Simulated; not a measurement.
Entries from a set of simulations; values are calculated unless marked as measured.

**CaTlH3, from a guessed structure to a relaxed one**

The structure is cubic, space group Pm-3m (No. 221). Conventional cell: a = 4.404 Å, b = 4.404 Å, c = 4.404 Å, α = 90.00°, β = 90.00°, γ = 90.00°. Nearest to Tl lie 12 H at 3.11 Å. Nearest to Ca lie 6 H at 2.20 Å. Nearest to H lie 2 Ca at 2.20 Å. Farther neighbours are not listed.

```xyz
5
Lattice="4.4041 0.0000 0.0000 0.0000 4.4041 0.0000 0.0000 0.0000 4.4041" Properties=species:S:1:pos:R:3 pbc="T T T"
Tl    0.0000    0.0000    0.0000
Ca    2.2021    2.2021    2.2021
H     2.2021    2.2021    0.0000
H     2.2021    0.0000    2.2021
H     0.0000    2.2021    2.2021
```

```yaml
method: DFT, PBE, plane-wave PAW, files of the set soft_1, scalar-relativistic, no spin, cell and ions relaxed at zero pressure; PAW set soft_1 (and 1 further level or step)
program: unnamed code
settings_of_one_run: cutoff 420 eV, 7×7×7 k-mesh, Fermi-Dirac occupations, smearing width 0.05 eV, PAW set soft 1
cost: 2 runs, 3.6 s in all on 4 threads of AMD EPYC 9R14 (Zen 4), shared host (the runs of this entry)
notes: Spin-orbit coupling is left out, which can matter for elements this heavy.
space_group_relaxed: Pm-3m
conventional_cell: a = 4.404, b = 4.404, c = 4.404 Å; α = 90.0°, β = 90.0°, γ = 90.0°
volume_per_atom: 17.08 Å³ (guess 12.34)
```

CaTlH3 relaxes to Pm-3m with a = 4.404, b = 4.404 and c = 4.404 Å. The guessed volume was 28 % too small.

[Logs are printed without paths, hosts, clocks, repeated set-up lines and the standing remarks that a program may print on its own settings, such as how far it seeks lower states.]

[Hosts, paths, dates, database ids (printed as entryN), source tags and the programs' standing remarks are cut or masked in the printed files.]
